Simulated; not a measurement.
# 1T-SnI2 monolayer in a perpendicular field, part 2 of 2

Aim: how the 1T-SnI2 monolayer screens a field along its normal, and what the field does to its bands. A positive field points along +c.

Plane-wave DFT, PBE-D3(BJ), built-in PAW (set soft_1); PAW set soft_1.

So far. Step 2 (Relaxation): The lattice constant a goes from 4.590 to 4.466 Å.

## 3. Single point, field 0

A sawtooth potential applies the field, turning back in the middle of the vacuum. With the dipole correction the typed value is the field outside the slab. The induced dipole is small, so the SCF threshold is tight.

The cell differs from the one that the last finished run ended in (c 34.589 → 21.762 Å).

File input.yaml:

```yaml
crystal:
  lattice:
    - [4.4661306403, 0.0, 0.0]
    - [-2.2330653202, 3.8677825912, 0.0]
    - [0.0, 0.0, 21.7621406577]
  atoms:
    - { symbol: I, position: [0.6666666667, 0.3333333333, 0.4135622567] }
    - { symbol: Sn, position: [0.0, 0.0, 0.5] }
    - { symbol: I, position: [0.3333333333, 0.6666666667, 0.5864377433] }
kpoints:
  mp_grid: { grid: [12, 12, 1] }
  band_path:
    path: [[0, 0, 0], [0.5, 0, 0], [0.33333333, 0.33333333, 0], [0, 0, 0]]
    npoints: 16
hamiltonian:
  xc: pbe
  dispersion: d3bj
  pseudopotentials: { kind: paw, paw: { folder: soft_1 } }
scf:
  occupations: { method: fermi_dirac, width: 0.02585 }
  convergence: { dr2_threshold: 1.0e-10 }
efield:
  axis: 3
  dipole_correction: true
  ramp_position: 0.97
  ramp_width: 0.06
  amplitude: 0
output:
  dos: { projected: true, e_range: [-6, 5] }
  write_potential: true
  write_density: true
  volumetric_format: npy
  elf: true
```

Started as:

```console
> dft run input.yaml --threads 2 --pin off --max-ram 3072MiB --backend cpu --events-out ev --progress --plain --runs-dir out
```

Numbers of over 12 decimals in the logs are rounded to 6 here.

Output:

```text
[...]
Crystal: 3 atoms, lattice volume = 375.920 Å³
Basis set: ecut = 420 eV, 7387 PW (Γ)
Bands: 29, of which v1, the nominal top of the filled ones, is band 24 counted from 1 (23 counted from 0)
Symmetry: 6 space group operations
k-points: 19 of 144 (time reversal used)
[...]
SCF iter   1: F=—  HF=-21052.670510 eV  |F-HF|=—  |Δ(HF+E_count)|=         —  Δρ=7.36e-3  dr2=5.77e-1  ethr=1.26e-3  p=0.000 e·Å  D=5.03e-14 V/Å  ΔV_dip=-0.00 eV  dr2_dipole=3.64e-11  V_vac-E_F(+/−)=4.76/4.76 eV  ⟨swp⟩=1.0  Hψ=3785  notcnv=0
efield: sawtooth ramp at fractional position 0.9700 (set: `efield.ramp_position`, or a place that a band, a saddle search or an elastic batch's reference lends), width 0.0600; the density the first Hamiltonian is built on has a dipole p = 0.000 e·Å; the dipole correction subtracts the counter field D = 5.03e-14 V/Å, which shifts the + side's vacuum level by -0.00 eV against the − side's; the planar-averaged density in the ramp window peaks in size at 4.3e-7 e/Å³
[...]
SCF iter   2: F=—  HF=-21052.546359 eV  |F-HF|=—  |Δ(HF+E_count)|=   1.24e-1  Δρ=3.28e-3  dr2=5.93e-2  ethr=1.20e-3  p=0.000 e·Å  D=1.70e-6 V/Å  ΔV_dip=-0.00 eV  dr2_dipole=1.30e-10  V_vac-E_F(+/−)=4.97/4.97 eV  ⟨swp⟩=3.5  Hψ=857  notcnv=0
[...]
SCF iter  10: F=-21052.546654 eV  HF=-21052.546654 eV  |F-HF|=3.64e-12  |Δ(HF+E_count)|=   1.16e-9  Δρ=1.12e-7  dr2=6.40e-11  ethr=1.00e-12  p=0.000 e·Å  D=1.01e-8 V/Å  ΔV_dip=-0.00 eV  dr2_dipole=2.74e-12  V_vac-E_F(+/−)=4.76/4.76 eV  ⟨swp⟩=12.1  Hψ=2205  notcnv=0
SCF 1 converged in 10 iterations: F = -21052.546654 eV  dr2 = 6.40e-11
[...]
NSCF: frozen V_eff on 49 k-points
efield: sawtooth ramp at fractional position 0.9700 (kept from the solve that this one continues, or follows in the run), width 0.0600; the density the first Hamiltonian is built on has a dipole p = 0.000 e·Å; the dipole correction subtracts the counter field D = 1.01e-8 V/Å, which shifts the + side's vacuum level by -0.00 eV against the − side's; the planar-averaged density in the ramp window peaks in size at 4.5e-7 e/Å³
WARN: The output density's exchange-correlation potential varies sharply where the density is thin. Do not read a vacuum level from v_tot or v_xc, or from such a field of the output density. On a cell that repeats whose density bears no net charge and no dipole along the vacuum's axis use v_es (v_loc + v_h of the components); under efield.dipole_correction with no amplitude use v_es + v_field, which holds any externa [...]
SCF converged after 10 iterations
Free energy (F): -21052.546654 eV
[...]
Internal energy: -21052.546654 eV  (E = F + TS)
E sigma→0 (E₀):  -21052.546654 eV
Fermi energy:    -1.131448 eV
Dipole field:    D = -0.000002 V/Å  (p = -0.000003 e·Å, saw-weighted, corrected)
Work function:   Φ+ = 4.7615 eV   Φ− = 4.7614 eV
Levels:          The Fermi level and band energies are counted from a zero that moves with the ramp; work functions are not
[...]
--- Band table (eV; the first three rows and the last of 19) ---
  k-point 0: bands = [... 20 lower, -3.4135, -3.2343, -3.2343, -2.5829, -0.1161, 0.7194, 0.7194, 3.0449, ... 1 higher]
  k-point 1: bands = [... 20 lower, -3.5315, -3.4131, -3.2038, -2.3785, 0.1098, 0.6745, 0.7890, 3.1663, ... 1 higher]
  k-point 2: bands = [... 20 lower, -3.7535, -3.7117, -3.2089, -2.2287, 0.3454, 0.9056, 0.9555, 3.3058, ... 1 higher]
  k-point 18: bands = [... 20 lower, -4.9999, -3.7123, -3.7123, -2.4475, 1.1545, 1.1545, 1.8086, 4.6127, ... 1 higher]
```

Run time: 24 s. Hardware: 2 threads of Arm Neoverse V1, shared host; peak memory 0.66 GiB.

The column dr2 measures how far the density is from self-consistency, as an energy; F and HF (Harris–Foulkes) agree once it is small.

Numbers from this step:

```
dipole along the normal            : -3.35e-6 e·Å
gap along the path                 : 2.086 eV
smallest direct gap along the path : 2.462 eV
ionisation energy, upper face      : 5.832 eV
electron affinity, upper face      : 3.746 eV
gap, the smaller of path and mesh  : 2.086 eV
```

Running mean over a fixed 2.8 Å (it still follows the layers) of the planar mean; the ramp of the sawtooth is left out. The electron's electrostatic potential energy less the Fermi level by z:

```tsv
z (Å)	electron's electrostatic potential energy less the Fermi level (eV)
3	4.76
4	4.76
5	4.76
6	4.71
7	3.83
8	0.719
9	-2.01
10	-3.43
11	-3.03
12	-3.39
13	-1.39
14	1.51
15	4.30
16	4.74
17	4.76
18	4.76
```

The density of states has structure finer than the step of the table below, so its rows give means over 0.25 eV, whole bins alone (the curve runs from -6 to 2.99 eV). Peaks (eV: height): -3.460: 11.3, -2.530: 45.4, -2.360: 10.5, 2.300: 13.7, 2.570: 15.1.

Table of density of states by energy, zero at the Fermi level of the run, which the smearing sets inside the gap; means over each step:

```tsv
energy (eV)	density of states (states/eV a cell)
-4.75	0
-4.50	1.43
-4.25	2.88
-4.00	2.16
-3.75	2.90
-3.50	5.30
-3.25	3.90
-3.00	2.57
-2.75	3.99
-2.50	10.9
-2.25	6.00
-2.00	0.620
-1.75	0.766
-1.50	2.16
-1.25	3.88
-1.00	0.297
-0.75	0
-0.50	0
-0.25	0
0.00	0
0.25	0
0.50	0
0.75	0
1.00	0.0408
1.25	0.330
1.50	1.06
1.75	3.78
2.00	4.22
2.25	7.34
2.50	5.27
2.75	2.10
```

Projected DOS per atom over height of the atomic layer and energy from the Fermi level. Layers: I Sn I from below.

Ten even steps from '0' (0.00 states/eV) to '9' (3.91 states/eV), each cell a mean:
```
030
292
171
030
000
000
000
000
000
000
323
000
303
909
212
424
222
222
000
000
000
000
```
Columns: height of the atomic layer (Å) from 9 to 12.8; rows upwards: energy from the Fermi level (eV) from -5.96 to 2.95.

Electronic bands along the path, in eV, zero at the Fermi level of the run, which the smearing sets inside the gap:

```tsv
point	band 21	band 22	band 23	band 24	band 25	band 26	band 27	band 28
Γ	-2.28	-2.10	-2.10	-1.45	1.02	1.85	1.85	4.18
halfway	-2.85	-2.57	-2.13	-1.23	1.57	2.26	2.44	4.45
M	-3.22	-2.53	-2.27	-1.80	1.72	2.45	2.54	3.90
halfway	-3.54	-2.55	-2.52	-1.44	2.17	2.28	2.66	4.47
K	-3.87	-2.58	-2.58	-1.32	2.29	2.29	2.94	5.74
halfway	-2.90	-2.54	-2.35	-1.14	1.94	2.11	2.48	4.70
Γ	-2.28	-2.10	-2.10	-1.45	1.02	1.85	1.85	4.18
```

Electrostatic potential energy in the ca plane at fractional y = 0.000, with atoms of Sn within 0.2 Å of it. With pseudopotentials it is smooth inside the atoms' cores, unlike the true potential.

Values in eV, 7 rows by 16 columns, each cell a mean:
```
  4   4   4   4   4   4   3   0 -15 -13  -5   3   3   4   4   4
  4   4   4   4   4   3   3   1  -6 -11   0   2   3   4   4   4
  4   4   4   4   4   3   2   0   0   0   0   0   3   4   4   4
  4   4   4   4   4   3   1  -2   1   2  -1  -1   3   4   4   4
  4   4   4   4   4   3   2   0   0  -1   0   1   3   4   4   4
  4   4   4   4   4   4   3   1 -10 -15  -2   2   3   4   4   4
  4   4   4   4   4   4   3   0 -14  -8  -6   3   3   4   4   4
```
Columns run along c (16.0 Å, from fractional 0.09 to 0.82 of the cell; values clipped at the 3rd and 97th percentile), rows up along a (4.5 Å). Atoms in or near the plane, at fractional coordinates: Sn at (0.50, 0.00).

ELF in the ca plane at fractional y = 0.000, with atoms of Sn within 0.2 Å of it. It is the smooth field of the valence electrons, not physical close to the nuclei.

Ten even steps from '0' (0.00) to '9' (0.77), each cell a mean:
```
00000000000000000000134200144200000000000000
00000000000000000001124432343211000000000000
00000000000000001344333444433344321000000000
00000000000000024678753333334678753100000000
00000000000000136899986311147999975210000000
00000000000000247999997310158999986310000000
00000000000000247899996310148999985310000000
00000000000000135789874222236899864200000000
00000000000000012466543334333466532100000000
00000000000000000122223443443222110000000000
00000000000000000000124310243200000000000000
00000000000000000000134200034200000000000000
```
Columns run along c (16.0 Å, from fractional 0.09 to 0.82 of the cell), rows up along a (4.5 Å). Atoms in or near the plane, at fractional coordinates: Sn at (0.50, 0.00).

Valence density in the ca plane at fractional y = 0.000, with atoms of Sn within 0.2 Å of it. It is the smooth field of the valence electrons, not physical close to the nuclei.

Ten steps, logarithmic in the rise over the least value, from '0' (0 e/Å³) to '9' (11 e/Å³), each cell a mean:
```
00000000000000000000013699852100000000000000
00000000000000000000012467531100000000000000
00000000000000000001111233321110000000000000
00000000000000000011111111111111100000000000
00000000000000000112221110111222100000000000
00000000000000000122221100012222110000000000
00000000000000000112221100011222110000000000
00000000000000000111211111111221100000000000
00000000000000000011111222211111000000000000
00000000000000000000112345421100000000000000
00000000000000000000012588742100000000000000
00000000000000000000013799852100000000000000
```
Columns run along c (16.0 Å, from fractional 0.09 to 0.82 of the cell), rows up along a (4.5 Å). Atoms in or near the plane, at fractional coordinates: Sn at (0.50, 0.00).

The gap is 2.09 eV, with the valence edge 5.83 eV and the conduction edge 3.75 eV under the upper vacuum level. Spin-orbit coupling, left out in this run, matters for the bands of elements this heavy.

## 4. Atoms held, field 0.1 V/Å

Changes to input.yaml since step 3:

```diff
@@ -24,7 +24,6 @@
   dipole_correction: true
-  ramp_position: 0.97
-  ramp_width: 0.06
-  amplitude: 0
+  ramp_position: 0.9582
+  ramp_width: 0.0836
+  amplitude: 0.1
 output:
-  dos: { projected: true, e_range: [-6, 5] }
   write_potential: true
@@ -32,2 +31 @@
   volumetric_format: npy
-  elf: true
```

Output:

```text
[...]
Crystal: 3 atoms, lattice volume = 375.920 Å³
Basis set: ecut = 420 eV, 7387 PW (Γ)
Bands: 29, of which v1, the nominal top of the filled ones, is band 24 counted from 1 (23 counted from 0)
Symmetry: 6 space group operations
k-points: 19 of 144 (time reversal used)
[...]
k-point 0: bands = [... 20 lower, -3.4150, -3.2337, -3.2337, -2.5831, -0.1167, 0.7189, 0.7189, 2.8704, ... 1 higher]
  k-point 1: bands = [... 20 lower, -3.5326, -3.4130, -3.2037, -2.3788, 0.1092, 0.6739, 0.7886, 2.9573, ... 1 higher]
  k-point 2: bands = [... 20 lower, -3.7543, -3.7115, -3.2091, -2.2291, 0.3447, 0.9050, 0.9550, 3.1389, ... 1 higher]
  k-point 18: bands = [... 20 lower, -5.0004, -3.7197, -3.7056, -2.4480, 1.1538, 1.1539, 1.8081, 4.6041, ... 1 higher]
[key lines of the parts left out:]
SCF converged after 11 iterations
Free energy (F): -21052.549409 eV
Fermi energy:    -1.131911 eV
Dipole field:    D = 0.026528 V/Å  (p = 0.055111 e·Å, saw-weighted, corrected)
```

Run time: 25 s. Hardware: 2 threads; peak memory 0.59 GiB; 49 s of CPU time.

The dipole is 0.0551 e·Å, and the gap 2.085 eV.

## 5. Atoms held, field -0.1 V/Å

Changes to input.yaml since step 4:

```diff
@@ -26,3 +26,3 @@
   ramp_width: 0.0836
-  amplitude: 0.1
+  amplitude: -0.1
 output:
```

Output:

```text
[...]
Crystal: 3 atoms, lattice volume = 375.920 Å³
Basis set: ecut = 420 eV, 7387 PW (Γ)
Bands: 29, of which v1, the nominal top of the filled ones, is band 24 counted from 1 (23 counted from 0)
Symmetry: 6 space group operations
k-points: 19 of 144 (time reversal used)
[...]
k-point 0: bands = [... 20 lower, -3.4150, -3.2337, -3.2337, -2.5831, -0.1167, 0.7189, 0.7189, 2.8704, ... 1 higher]
  k-point 1: bands = [... 20 lower, -3.5326, -3.4130, -3.2037, -2.3788, 0.1092, 0.6739, 0.7886, 2.9573, ... 1 higher]
  k-point 2: bands = [... 20 lower, -3.7543, -3.7115, -3.2091, -2.2291, 0.3447, 0.9050, 0.9550, 3.1389, ... 1 higher]
  k-point 18: bands = [... 20 lower, -5.0004, -3.7197, -3.7056, -2.4480, 1.1538, 1.1539, 1.8081, 4.6041, ... 1 higher]
[key lines of the parts left out:]
SCF converged after 11 iterations
Free energy (F): -21052.549409 eV
Fermi energy:    -1.131911 eV
Dipole field:    D = -0.026528 V/Å  (p = -0.055111 e·Å, saw-weighted, corrected)
```

Run time: 25 s. Hardware: 2 threads; peak memory 0.59 GiB; 49 s of CPU time.

The dipole is -0.0551 e·Å, and the gap 2.085 eV.

## 6. Response, atoms held

This step: plane-wave DFT, PBE-D3(BJ), built-in PAW (set soft_1); response to a field along the normal, atoms held; PAW set soft_1.

The dipoles give the slope, and the difference of two potentials shows where the field is screened.

Numbers from this step:

| Item | Value |
| --- | --- |
| equivalent conductor thickness p/(ε₀AE) | 5.773 Å |
| distance between the outer atoms | 3.762 Å |

Dipole of the cell against applied field:

```tsv
applied field (V/Å)	dipole of the cell (e·Å)
-0.1000	-0.0551
0.0000	-3.4e-6
0.1000	0.0551
```

Local field over the applied field, running mean. From the potentials at -0.1 and 0.1 V/Å; running mean over 2.5 Å. Table of local field over applied field by z:

```tsv
z (Å)	local field over applied field
4.5	0.999
5.0	0.996
5.5	0.987
6.0	0.962
6.5	0.904
7.0	0.793
7.5	0.639
8.0	0.468
8.5	0.304
9.0	0.172
9.5	0.101
10.0	0.0766
10.5	0.0698
11.0	0.0683
11.5	0.0720
12.0	0.0847
12.5	0.127
13.0	0.229
13.5	0.380
14.0	0.550
14.5	0.716
15.0	0.852
15.5	0.938
16.0	0.977
16.5	0.992
17.0	0.997
17.5	0.999
```

Electrons, planar mean, per unit field. Table of induced electron density by z:

z (Å), induced electron density (e/Å³ per V/Å) and a bar from the least value:
```
      4.5    0.00001 ###############
      5.0    0.00002 ###############
      5.5    0.00006 ###############
      6.0    0.00018 ################
      6.5    0.00049 #################
      7.0    0.00125 #####################
      7.5    0.00258 ###########################
      8.0    0.00321 ##############################
      8.5    0.00170 #######################
      9.0    0.00087 ###################
      9.5    0.00024 ################
     10.0   -0.00020 ##############
     10.5   -0.00043 #############
     11.0    0.00017 ################
     11.5    0.00043 #################
     12.0   -0.00009 ##############
     12.5   -0.00035 #############
     13.0   -0.00130 #########
     13.5   -0.00245 ###
     14.0   -0.00317 
     14.5   -0.00189 ######
     15.0   -0.00081 ###########
     15.5   -0.00030 #############
     16.0   -0.00011 ##############
     16.5   -0.00003 ###############
     17.0   -0.00001 ###############
     17.5    0.00000 ###############
```

The smaller of the gaps on the path and on the k-mesh, counted as 0 under 0.03 eV. The gap stays at 2.09 eV for applied field from -0.1 to 0.1 V/Å.

By hand: between -0.1 and 0.1 V/Å the dipole changes by 0.1102 e·Å, a slope of 0.5511 e·Å²/V. A perfect conductor of thickness t has p = ε₀AEt, so t = 180.95 × 0.5511 / 17.274 = 5.77 Å (e/ε₀ = 180.95 V·Å, A in Å²).

The induced dipole is that of a conductor 5.77 Å thick.

## 7. Results

```
gap without field                          : 2.09 eV
ionisation energy, upper face              : 5.83 eV
electron affinity, upper face              : 3.75 eV
equivalent conductor thickness, atoms held : 5.77 Å
```

The induced dipole equals that of a perfect conductor 5.77 Å thick, while the outer atoms lie 3.76 Å apart; an out-of-plane ε follows only once a thickness t is chosen, by 1 − 1/ε = 5.77 Å / t. The gap stays within 0.01 eV of 2.09 eV over the fields run, up to 0.1 V/Å in size. Semilocal functionals give gaps that are too small, and excitons are not included. Spin-orbit coupling is left out, which matters for the bands of elements this heavy.

[Logs are printed without paths, hosts, clocks, repeated set-up lines and the standing remarks that a program may print on its own settings, such as how far it seeks lower states.]

[Hosts, paths, dates, database ids (printed as entryN), source tags and the programs' standing remarks are cut or masked in the printed files.]

[Maps of the electrostatic potential energy from the program leave out the sawtooth potential of an applied field or a dipole correction, so their vacuum need not be flat; planar profiles and work functions include it.]

[The density of states shown here was stored with 400 of the rows of the run's finer table, so its peaks can read low, often by over a quarter, or be missed, and its means over a window can be off by a tenth or more.]
